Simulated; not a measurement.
# Na wire along [110], 3 atoms a period: bands by functional and under strain, part 2 of 3

Wanted: the relaxed geometry and the bands of the Na wire along [110], 3 atoms a period.

DFT PBE, plane waves, PAW; relaxation of a wire's period (the session's first sound run).

So far. Step 2 (Relaxing the period): The cell's length comes to 6.410 Å with spin left out.

### Step 3. The wire at its relaxed period

This step: DFT PBE, plane waves, PAW; channels and complex bands of a perfect wire.

At the relaxed period the Bloch states of the perfect wire are found at each energy: those that move forward count the open channels, and those that decay describe how a disturbance dies away inside the wire itself. An energy step of 0.035 eV is under the 0.039 eV that the program asks for its thermal average at 300 K.

The input, input.yaml:

```yaml
crystal:
  lattice:
    - [11.0, 0.0, 0.0]
    - [0.0, 6.8, 0.0]
    - [0.0, 0.0, 6.4104841132]
  atoms:
    - { symbol: Na, position: [0.5, 0.5, 0.0] }
    - { symbol: Na, position: [0.350612878, 0.5, 0.5] }
    - { symbol: Na, position: [0.649387122, 0.5, 0.5] }
kpoints:
  mp_grid: { grid: [1, 1, 13] }
  band_path: { path: ["Γ", Z], npoints: 50 }
scf:
  occupations: { method: fermi_dirac, width: 0.05 }
hamiltonian:
  xc: pbe
output:
  transmission:
    e_range: [-2, 2]
    de: 0.035
    kmesh: [1, 1]
    reduced_basis: true
    leads: [[0, 0]]
  dos: { e_range: [-5, 4] }
  write_potential: true
  write_density: true
  volumetric_format: npy
  elf: true
```

The run is started by

```console
dft run input.yaml --threads 8 --pin off --max-ram 16384MiB --backend cpu --events-out ev --progress --plain --runs-dir out
```

Numbers of over 12 decimals in the logs are rounded to 6 here.

Log:

```text
[...]
Crystal: 3 atoms, lattice volume = 479.504 Å³
Basis set: ecut = 420 eV, 9415 PW (Γ)
Bands: 18, of which v1, the nominal top of the filled ones, is band 14 counted from 1 (13 counted from 0)
Symmetry: 8 space group operations
[...]
k-points: 7 of 13
[...]
SCF iter   1: F=—  HF=-4458.001579 eV  |F-HF|=—  |Δ(HF+E_count)|=         —  Δρ=1.28e-3  dr2=6.63e-2  ethr=1.77e-3  ⟨swp⟩=6.4  Hψ=680  notcnv=0
[...]
SCF iter   7: F=-4457.995984 eV  HF=-4457.995984 eV  |F-HF|=1.45e-7  |Δ(HF+E_count)|=   3.99e-6  Δρ=2.38e-6  dr2=7.11e-8  ethr=3.70e-10  ⟨swp⟩=5.0  Hψ=459  notcnv=0
SCF 1 converged in 7 iterations: F = -4457.995984 eV  dr2 = 7.11e-8
[...]
NSCF: frozen V_eff on 51 k-points
transmission: 8 of 48 steps passed
transmission: 16 of 48 steps passed
[...]
transmission: 48 of 48 steps passed
WARN: The output density's exchange-correlation potential varies sharply where the density is thin. Do not read a vacuum level from v_tot or v_xc, or from such a field of the output density. On a cell that repeats whose density bears no net charge and no dipole along the vacuum's axis use v_es (v_loc + v_h of the components); under efield.dipole_correction with no amplitude use v_es + v_field, which holds any externa [...]
SCF converged after 7 iterations
Free energy (F): -4457.995984 eV
[...]
Internal energy: -4457.960862 eV  (E = F + TS)
E sigma→0 (E₀):  -4457.978423 eV
Entropy (-TS):   -0.035123 eV (-11.708 meV/atom)
Fermi energy:    -1.358168 eV
[...]
--- Band table (eV; the first three rows and the last of 7) ---
  k-point 0: bands = [... 10 lower, -26.7418, -26.7265, -3.1153, -1.3748, -0.3082, 0.2399, 0.4044, 0.9076]
  k-point 1: bands = [... 10 lower, -26.7418, -26.7265, -3.0938, -1.3542, -0.2893, -0.0404, 0.4243, 1.2011]
  k-point 2: bands = [... 10 lower, -26.7418, -26.7266, -3.0297, -1.2926, -0.4822, -0.2271, 0.4840, 1.2254]
  k-point 6: bands = [... 10 lower, -26.7418, -26.7268, -2.4307, -1.8952, -0.7341, -0.1411, 0.2701, 1.0190]
--- Transmission ---
  basis      : 663 plane waves across, 8 finite elements along
  points     : 1, standing for a mesh of 1 x 1
  filling    : by the input's occupations and mesh, since the crystals that have channels conduct as metals do. If one of these is a semiconductor, that mesh has misplaced its level
  energies   : 115 from -2.000000 to 1.990000 eV about the Fermi level, 0.035000 eV apart; the leads are filled to 0.000000 eV, and channels, transmission and decay are at -0.005000 eV
  crystal 0  : Na3, at the sites [0, 0], period 6.4105 Å: whole cells are its period
    offset         : up to 0.0000 Å between an atom of the period and one for which it stands
    filled         : 2.7 meV under the level at which it is neutral
    channels       : 2.000000e0 a spin
    conductance    : 1.7152e14 S/m² at 300 K; may be off by some 0.1 % by where its bands' edges are placed, 1.4 % from the distance to neutral
```

Wall time 11 s (8 threads of Intel Xeon Platinum 8488C (Sapphire Rapids), shared host); peak memory 0.86 GiB; 63 s of CPU time.

In the SCF lines HF is the Harris–Foulkes energy and dr2 the Hartree energy of the density residual, in eV; the loop may stop once dr2 is under the threshold and the program's other checks hold. Hψ counts applications of the Hamiltonian.

This step gave:

- energy at zero smearing: -4457.9784 eV
- channels at the energy nearest the Fermi level, one spin: 2
- conductance of the lead as this run defines it: 1.656 G₀
- band gap: 0 eV

Table of open channels of the lead, one spin by energy, zero at the Fermi level:

| energy (eV) | open channels of the lead, one spin |
| --- | --- |
| -2.00 | 0 |
| -1.90 | 0 |
| -1.79 | 0 |
| -1.69 | 1 |
| -1.58 | 1 |
| -1.48 | 1 |
| -1.37 | 1 |
| -1.23 | 1 |
| -1.12 | 1 |
| -1.02 | 0 |
| -0.92 | 0 |
| -0.81 | 0 |
| -0.70 | 0 |
| -0.60 | 0 |
| -0.49 | 1 |
| -0.39 | 1 |
| -0.28 | 1 |
| -0.18 | 1 |
| -0.07 | 1 |
| -0.01 | 2 |
| 0.07 | 2 |
| 0.17 | 2 |
| 0.28 | 2 |
| 0.38 | 2 |
| 0.48 | 2 |
| 0.59 | 2 |
| 0.69 | 1 |
| 0.80 | 1 |
| 0.91 | 1 |
| 1.01 | 1 |
| 1.11 | 2 |
| 1.22 | 3 |
| 1.36 | 3 |
| 1.47 | 3 |
| 1.57 | 3 |
| 1.68 | 1 |
| 1.78 | 2 |
| 1.89 | 2 |
| 1.99 | 2 |

The slowest values at each energy, most degenerate partners merged, listed up to 1.5 1/Å. Table of Im kz of the slowest decaying states by energy, zero at the Fermi level:

| energy (eV) | decay 1 (Å⁻¹) | decay 2 (Å⁻¹) | decay 3 (Å⁻¹) | decay 4 (Å⁻¹) |
| --- | --- | --- | --- | --- |
| -2.000 | 0.252 | 0.724 | 0.906 | 1.02 |
| -1.790 | 0.0933 | 0.686 | 0.875 | 0.994 |
| -1.615 | 0.652 | 0.848 | 0.970 | 1.05 |
| -1.405 | 0.608 | 0.814 | 0.939 | 1.02 |
| -1.195 | 0.561 | 0.779 | 0.907 | 0.995 |
| -0.985 | 0.0406 | 0.509 | 0.743 | 0.875 |
| -0.810 | 0.0605 | 0.462 | 0.711 | 0.846 |
| -0.600 | 0.0221 | 0.397 | 0.670 | 0.811 |
| -0.390 | 0.318 | 0.627 | 0.774 | 0.886 |
| -0.215 | 0.233 | 0.589 | 0.742 | 0.861 |
| -0.005 | 0.539 | 0.702 | 0.829 | 0.965 |
| 0.205 | 0.483 | 0.659 | 0.796 | 0.935 |
| 0.415 | 0.420 | 0.613 | 0.761 | 0.904 |
| 0.590 | 0.359 | 0.572 | 0.731 | 0.877 |
| 0.800 | 0.0660 | 0.266 | 0.519 | 0.693 |
| 1.010 | 0.0648 | 0.108 | 0.459 | 0.652 |
| 1.185 | 0.403 | 0.617 | 0.779 | 0.848 |
| 1.395 | 0.322 | 0.571 | 0.741 | 0.816 |
| 1.605 | 0.00974 | 0.211 | 0.521 | 0.702 |
| 1.815 | 0.0443 | 0.0852 | 0.465 | 0.659 |

Electronic bands along the path, in eV, zero at the Fermi level:

| point | band 13 | band 14 | band 15 | band 16 | band 17 |
| --- | --- | --- | --- | --- | --- |
| Γ | -1.76 | -0.02 | 1.05 | 1.60 | 1.76 |
| halfway | -1.53 | 0.20 | 0.35 | 1.26 | 1.97 |
| Z | -1.04 | -0.58 | 0.65 | 1.18 | 1.65 |

The electronic bands as a text plot (rows in eV, shown from -1.8 to 2.0 only):

```
    1.9 |                  ***************
    1.8 |******************               ***
    1.6 |****                                *****    ***********
    1.5 |    ***                             *********
    1.3 |       ****              ***********         ******
    1.1 |       ******************                          *****
    1.0 |*******      ***
    0.8 |                ****
    0.7 |                    ***                           ******
    0.5 |                       ***               *********
    0.4 |                          ****   ********
    0.2 |                       **********
    0.0 |***********************          ***
   -0.1 |                                    *****
   -0.3 |                                         ****
   -0.4 |                                             *****
   -0.6 |                                                  ******
   -0.7 |
   -0.9 |
   -1.1 |                                                 *******
   -1.2 |                                         ********
   -1.4 |                                 ********
   -1.5 |                       **********
   -1.7 |***********************
         Γ                                                      Z
```

Valence density in the ca plane at fractional y = 0.500, with atoms of Na within 0.2 Å of it. It is the smooth field of the valence electrons, not physical close to the nuclei.

Values in e/Å³, 13 rows by 16 columns, each cell a mean:
```
 0  0  0  0  0  0  0  0  0  0  0  0  0  0  0  0
 0  0  0  0  0  0  0  0  0  0  0  0  0  0  0  0
 0  0  0  0  0  0  0  0  0  0  0  0  0  0  0  0
 0  0  0  0  0  0  0  1  1  0  0  0  0  0  0  0
 0  0  0  0  0  0  1  9 14  4  0  0  0  0  0  0
 2  1  0  0  0  0  0  0  1  0  0  0  0  0  0  1
14  4  0  0  0  0  0  0  0  0  0  0  0  0  1  9
 1  0  0  0  0  0  0  2  3  1  0  0  0  0  0  0
 0  0  0  0  0  0  1  9 13  4  0  0  0  0  0  0
 0  0  0  0  0  0  0  0  0  0  0  0  0  0  0  0
 0  0  0  0  0  0  0  0  0  0  0  0  0  0  0  0
 0  0  0  0  0  0  0  0  0  0  0  0  0  0  0  0
 0  0  0  0  0  0  0  0  0  0  0  0  0  0  0  0
```
Columns run along c (6.4 Å), rows up along a (11.0 Å). Atoms in or near the plane, at fractional coordinates: Na at (0.00, 0.50), Na at (0.50, 0.35), Na at (0.50, 0.65).

ELF in the ca plane at fractional y = 0.500, with atoms of Na within 0.2 Å of it. It is the smooth field of the valence electrons, not physical close to the nuclei.

Values, 13 rows by 16 columns, each cell a mean:
```
0.01 0.01 0.01 0.01 0.02 0.02 0.03 0.03 0.03 0.03 0.02 0.02 0.01 0.01 0.01 0.01
0.12 0.14 0.19 0.27 0.36 0.42 0.45 0.45 0.45 0.45 0.44 0.39 0.31 0.23 0.16 0.13
0.37 0.42 0.52 0.61 0.59 0.41 0.23 0.15 0.14 0.18 0.31 0.52 0.62 0.57 0.47 0.39
0.63 0.68 0.75 0.72 0.35 0.06 0.13 0.32 0.36 0.24 0.06 0.15 0.59 0.76 0.71 0.64
0.29 0.39 0.63 0.75 0.30 0.06 0.42 0.49 0.39 0.55 0.18 0.10 0.60 0.74 0.49 0.32
0.36 0.25 0.09 0.40 0.69 0.35 0.15 0.23 0.26 0.18 0.21 0.55 0.63 0.17 0.14 0.33
0.39 0.56 0.16 0.17 0.77 0.83 0.58 0.36 0.32 0.45 0.72 0.87 0.46 0.06 0.41 0.50
0.24 0.14 0.15 0.52 0.60 0.20 0.17 0.34 0.36 0.26 0.12 0.39 0.67 0.29 0.10 0.20
0.44 0.55 0.74 0.75 0.26 0.06 0.42 0.50 0.41 0.55 0.18 0.08 0.57 0.79 0.64 0.47
0.58 0.63 0.71 0.71 0.42 0.10 0.07 0.19 0.22 0.12 0.06 0.23 0.61 0.73 0.67 0.60
0.31 0.35 0.45 0.55 0.59 0.50 0.36 0.27 0.25 0.30 0.43 0.56 0.58 0.50 0.39 0.32
0.08 0.09 0.12 0.18 0.24 0.30 0.33 0.35 0.35 0.34 0.32 0.27 0.21 0.15 0.10 0.08
0.00 0.00 0.00 0.00 0.00 0.01 0.01 0.01 0.01 0.01 0.01 0.00 0.00 0.00 0.00 0.00
```
Columns run along c (6.4 Å), rows up along a (11.0 Å). Atoms in or near the plane, at fractional coordinates: Na at (0.00, 0.50), Na at (0.50, 0.35), Na at (0.50, 0.65).

Electrostatic potential energy in the ca plane at fractional y = 0.500, with atoms of Na within 0.2 Å of it. With pseudopotentials it is smooth inside the atoms' cores, unlike the true potential.

Ten even steps from '0' (-44 eV) to '9' (1 eV), each cell a mean:
```
999999999999999999
999999999999999999
999999999999999999
999999999999999999
999999999999999999
999999998899999999
999999987678999999
999999850027999999
999999840017899999
889999874368999998
368999998889999974
017999999999999850
037999999999999861
678999987789999987
999999861137999999
999999840007899999
999999873258999999
999999988889999999
999999999999999999
999999999999999999
999999999999999999
999999999999999999
999999999999999999
999999999999999999
```
Columns run along c (6.4 Å; values clipped at the 3rd and 97th percentile), rows up along a (11.0 Å). Atoms in or near the plane, at fractional coordinates: Na at (0.00, 0.50), Na at (0.50, 0.35), Na at (0.50, 0.65).

By hand: the program gives 1.7152 × 10^14 S/m² over the cell's cross-section of 74.80 Å² = 7.480 × 10^-19 m², so one cell conducts 1.283 × 10^-4 S. Divided by G0 = 2e²/h = 7.748 × 10^-5 S this is 1.66 G0, a resistance of 7.79 kΩ.

At the computed energy nearest the Fermi level there are 2 channels a spin, and the thermal average gives 1.66 G₀.

### Step 4. Levels at the same atoms, level LDA, cutoff 420 eV

This step: DFT LDA, plane waves, PAW; bands of a perfect wire at the PBE geometry.

The atoms stay at the PBE geometry and the functional changes. At fixed atoms LDA and the gradient-corrected functionals usually give like bands; this run checks that. Against the first PBE run of this kind, the mesh along the wire has 10 points against 13.

input.yaml, the sections that differ from step 3:

```yaml
kpoints:
  mp_grid: { grid: [1, 1, 10] }
  band_path: { path: ["Γ", Z], npoints: 50 }
hamiltonian:
  xc: lda
# crystal, scf: as in step 3
# output: removed
```

Log:

```text
[...]
Crystal: 3 atoms, lattice volume = 479.504 Å³
Basis set: ecut = 420 eV, 9415 PW (Γ)
Bands: 18, of which v1, the nominal top of the filled ones, is band 14 counted from 1 (13 counted from 0)
Symmetry: 8 space group operations
[...]
k-points: 6 of 10
[...]
SCF iter   1: F=—  HF=-4398.374552 eV  |F-HF|=—  |Δ(HF+E_count)|=         —  Δρ=2.88e-3  dr2=7.65e-2  ethr=1.77e-3  ⟨swp⟩=6.2  Hψ=550  notcnv=0
[...]
SCF iter   8: F=-4398.358067 eV  HF=-4398.358067 eV  |F-HF|=2.94e-8  |Δ(HF+E_count)|=   5.16e-9  Δρ=2.59e-6  dr2=6.34e-8  ethr=3.70e-10  ⟨swp⟩=4.7  Hψ=327  notcnv=0
SCF 1 converged in 8 iterations: F = -4398.358067 eV  dr2 = 6.34e-8
[...]
SCF converged after 8 iterations
Free energy (F): -4398.358067 eV
[...]
Internal energy: -4398.321936 eV  (E = F + TS)
E sigma→0 (E₀):  -4398.340002 eV
Entropy (-TS):   -0.036131 eV (-12.044 meV/atom)
Fermi energy:    -1.476268 eV
[...]
--- Band table (eV; the first three rows and the last of 6) ---
  k-point 0: bands = [... 10 lower, -26.9557, -26.9425, -3.2514, -1.4979, -0.4609, 0.1279, 0.2974, 0.7403]
  k-point 1: bands = [... 10 lower, -26.9557, -26.9425, -3.2152, -1.4634, -0.4323, -0.2931, 0.3311, 1.1523]
  k-point 2: bands = [... 10 lower, -26.9557, -26.9426, -3.1075, -1.3611, -0.8746, -0.3249, 0.4315, 0.8580]
  k-point 5: bands = [... 10 lower, -26.9557, -26.9428, -2.5343, -2.0735, -0.8497, -0.2713, 0.1458, 0.8253]
```

Elapsed: 1.5 s, on 8 threads; peak memory 0.72 GiB; 9.1 s of CPU time.

Numbers from this step:

| Property | Result |
| --- | --- |
| energy at zero smearing | -4398.3400 eV |

The electronic bands at the labelled points (eV, zero at the Fermi level):

| point | band 13 | band 14 | band 15 | band 16 | band 17 | band 18 |
| --- | --- | --- | --- | --- | --- | --- |
| Γ | -1.78 | -0.02 | 1.02 | 1.60 | 1.77 | 2.22 |
| halfway | -1.55 | 0.19 | 0.33 | 1.22 | 1.98 | 2.07 |
| Z | -1.06 | -0.60 | 0.63 | 1.21 | 1.62 | 2.30 |

The electronic bands as a text plot (rows in eV, shown from -1.8 to 2.0 only):

```
    1.9 |                 ****************
    1.8 |*****************                ***
    1.6 |***                                 *****       ********
    1.5 |   ****                               **********
    1.3 |       ****                  *********       ********
    1.1 |           ******************                        ***
    1.0 |****************
    0.8 |                ****
    0.7 |                    ***                            *****
    0.5 |                       ***                *********
    0.4 |                          ****   *********
    0.2 |                       **********
    0.0 |***********************          ***
   -0.1 |                                    ****
   -0.3 |                                        ****
   -0.4 |                                            ******
   -0.6 |                                                  ******
   -0.7 |
   -0.9 |
   -1.1 |                                                 *******
   -1.2 |                                         ********
   -1.4 |                                 ********
   -1.5 |                       **********
   -1.7 |***********************
         Γ                                                      Z
```

Bands cross the Fermi level, as under PBE at the relaxed period.

### Step 5. Another level of theory, level PBEsol, cutoff 420 eV

This step: DFT PBEsol, plane waves, PAW; bands of a perfect wire at the PBE geometry.

The atoms stay at the PBE geometry and the functional changes. At fixed atoms LDA and the gradient-corrected functionals usually give like bands; this run checks that. Against the first PBE run of this kind, the mesh along the wire has 10 points against 13.

Changes to input.yaml since step 4:

```diff
@@ -15,2 +15,2 @@
 hamiltonian:
-  xc: lda
+  xc: pbesol
```

Log:

```text
[...]
Crystal: 3 atoms, lattice volume = 479.504 Å³
Basis set: ecut = 420 eV, 9415 PW (Γ)
Bands: 18, of which v1, the nominal top of the filled ones, is band 14 counted from 1 (13 counted from 0)
Symmetry: 8 space group operations
[...]
k-points: 6 of 10
[...]
Fermi energy:    -1.351780 eV
[...]
--- Band table (eV; the first three rows and the last of 6) ---
  k-point 0: bands = [... 10 lower, -26.7015, -26.6885, -3.1200, -1.3741, -0.3002, 0.2194, 0.3833, 0.9016]
  k-point 1: bands = [... 10 lower, -26.7015, -26.6885, -3.0837, -1.3390, -0.2673, -0.1850, 0.4171, 1.2210]
  k-point 2: bands = [... 10 lower, -26.7015, -26.6886, -2.9758, -1.2342, -0.7522, -0.1676, 0.5180, 0.9554]
  k-point 5: bands = [... 10 lower, -26.7015, -26.6888, -2.3958, -1.9550, -0.6788, -0.2183, 0.3025, 0.9877]
[key lines of the parts left out:]
SCF converged after 7 iterations
Free energy (F): -4426.225396 eV
```

The job ended after 1.5 s (8 threads; peak memory 0.73 GiB).

Bands cross the Fermi level, as under PBE at the relaxed period.

### Step 6. Another level of theory, level r2SCAN, cutoff 500 eV

This step: DFT r2SCAN, plane waves, PAW; bands of a perfect wire at the PBE geometry.

The atoms stay at the PBE geometry and the functional changes. r2SCAN also reads the kinetic-energy density; it often gives larger moments and wider gaps than PBE, at a higher cost. Against the first PBE run of this kind, the cutoff is 500 eV against 420 and the mesh along the wire has 10 points against 13.

Changes to input.yaml since step 5:

```diff
@@ -15,2 +15,2 @@
 hamiltonian:
-  xc: pbesol
+  xc: r2scan
```

Log:

```text
[...]
Crystal: 3 atoms, lattice volume = 479.504 Å³
Basis set: ecut = 500 eV, 12155 PW (Γ), exchange–correlation on 324×200×192 points (64 copies of the dense FFT grid, shifted against one another)
Bands: 18, of which v1, the nominal top of the filled ones, is band 14 counted from 1 (13 counted from 0)
Symmetry: 8 space group operations
[...]
k-points: 6 of 10
[...]
Fermi energy:    -1.324454 eV
[...]
--- Band table (eV; the first three rows and the last of 6) ---
  k-point 0: bands = [... 10 lower, -27.8460, -27.8298, -3.2415, -1.3558, -0.1942, 0.3192, 0.5564, 1.2483]
  k-point 1: bands = [... 10 lower, -27.8460, -27.8299, -3.2017, -1.3154, -0.1639, -0.0669, 0.5944, 1.5452]
  k-point 2: bands = [... 10 lower, -27.8460, -27.8299, -3.0830, -1.1948, -0.6751, -0.0450, 0.7077, 1.2213]
  k-point 5: bands = [... 10 lower, -27.8460, -27.8301, -2.4337, -1.9933, -0.4971, -0.1608, 0.4720, 1.2336]
[key lines of the parts left out:]
SCF converged after 8 iterations
Free energy (F): -4464.472956 eV
```

Wall time 4 s (8 threads); peak memory 1.4 GiB; 28 s of CPU time.

Electronic bands along the path, in eV, zero at the Fermi level:

| point | band 13 | band 14 | band 15 | band 16 | band 17 | band 18 |
| --- | --- | --- | --- | --- | --- | --- |
| Γ | -1.92 | -0.03 | 1.13 | 1.64 | 1.88 | 2.57 |
| halfway | -1.67 | 0.22 | 0.36 | 1.36 | 2.12 | 2.25 |
| Z | -1.11 | -0.67 | 0.83 | 1.16 | 1.80 | 2.56 |

The electronic bands as a text plot (rows in eV, shown from -1.9 to 2.2 only):

```
    2.1 |                  ***************
    1.9 |******************               ***
    1.7 |                                    *****   ************
    1.6 |******                             *********
    1.4 |      *****             ***********         *****
    1.2 |     *******************                         *******
    1.1 |*****        ***
    0.9 |                ****                                 ***
    0.7 |                    ***                       *******
    0.5 |                       ***              ******
    0.4 |                          ****  ********
    0.2 |                      ***********
    0.0 |**********************           ***
   -0.1 |                                    *****
   -0.3 |                                         ***
   -0.5 |                                            ******
   -0.6 |                                                  ******
   -0.8 |
   -1.0 |
   -1.2 |                                                ********
   -1.3 |                                         *******
   -1.5 |                                 ********
   -1.7 |                       **********
   -1.8 |***********************
         Γ                                                      Z
```

Bands cross the Fermi level, as under PBE at the relaxed period.

(Part 2 of 3 ends here.)

[Logs are printed without paths, hosts, clocks, repeated set-up lines and the standing remarks that a program may print on its own settings, such as how far it seeks lower states.]

[Hosts, paths, dates, database ids (printed as entryN), source tags and the programs' standing remarks are cut or masked in the printed files.]
